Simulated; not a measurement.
System: C chain started as a dimerised line.

The cell holds 2 atoms: 2 C. Its edges and angles: a = 7.500 Å, b = 7.500 Å, c = 2.552 Å, α = 90.0°, β = 90.0°, γ = 90.0°. Vacuum lies along a and b. The structure's axis is c.

```
C
1.0
     7.50000    0.00000    0.00000
     0.00000    7.50000    0.00000
     0.00000    0.00000    2.55216
C
2
Direct
  0.50000 0.50000 0.97936
  0.50000 0.50000 0.47064
```

Level of theory: DFT LDA, plane waves, PAW; channels and complex bands of a perfect chain. Run with cutoff 420 eV, 1×1×32 k-mesh, smearing width 0.05 eV.

**Question.** What does the calculation give for the electronic bands?

The 8 valence electrons fill 4 bands exactly, which allows a gap. On this path the gap is direct, 0.39 eV, with the valence top at Z and the conduction bottom at Z.

The electronic bands at the labelled points (eV, zero at the Fermi level):

```csv
point,band 3,band 4,band 5,band 6,band 7,band 8
Γ,-5.37,-5.37,4.28,6.54,7.02,7.02
halfway,-4.01,-4.01,5.64,6.24,6.24,7.99
Z,-0.19,-0.19,0.19,0.19,9.43,9.55
```

The electronic bands as a text plot (rows in eV, shown from -5.4 to 6.2 only):

```
    6.0 |                            +++++
    5.5 |                        ++++  ++
    5.0 |                ++++++++        ++
    4.5 |++++++++++++++++                  ++
    4.0 |                                    ++
    3.5 |                                      +++
    3.1 |                                         +
    2.6 |                                          ++
    2.1 |                                            +++
    1.6 |                                               ++
    1.1 |                                                 +++
    0.7 |                                                    ++
    0.2 |                                                      ++
   -0.3 |                                                     ***
   -0.8 |                                                  ***
   -1.3 |                                               ***
   -1.8 |                                            ***
   -2.2 |                                         ***
   -2.7 |                                      ***
   -3.2 |                                 *****
   -3.7 |                            *****
   -4.2 |                        ****
   -4.6 |                ********
   -5.1 |****************
         Γ                                                      Z
```

Measured cost: 15 s on 4 threads of Arm Neoverse V2, shared host (SCF, transmission, bands and DOS, LDA, C, 2 atoms, k-mesh 1×1×32, cutoff 420 eV).

[Logs are printed without paths, hosts, clocks, repeated set-up lines and the standing remarks that a program may print on its own settings, such as how far it seeks lower states.]

[Hosts, paths, dates, database ids (printed as entryN), source tags and the programs' standing remarks are cut or masked in the printed files.]
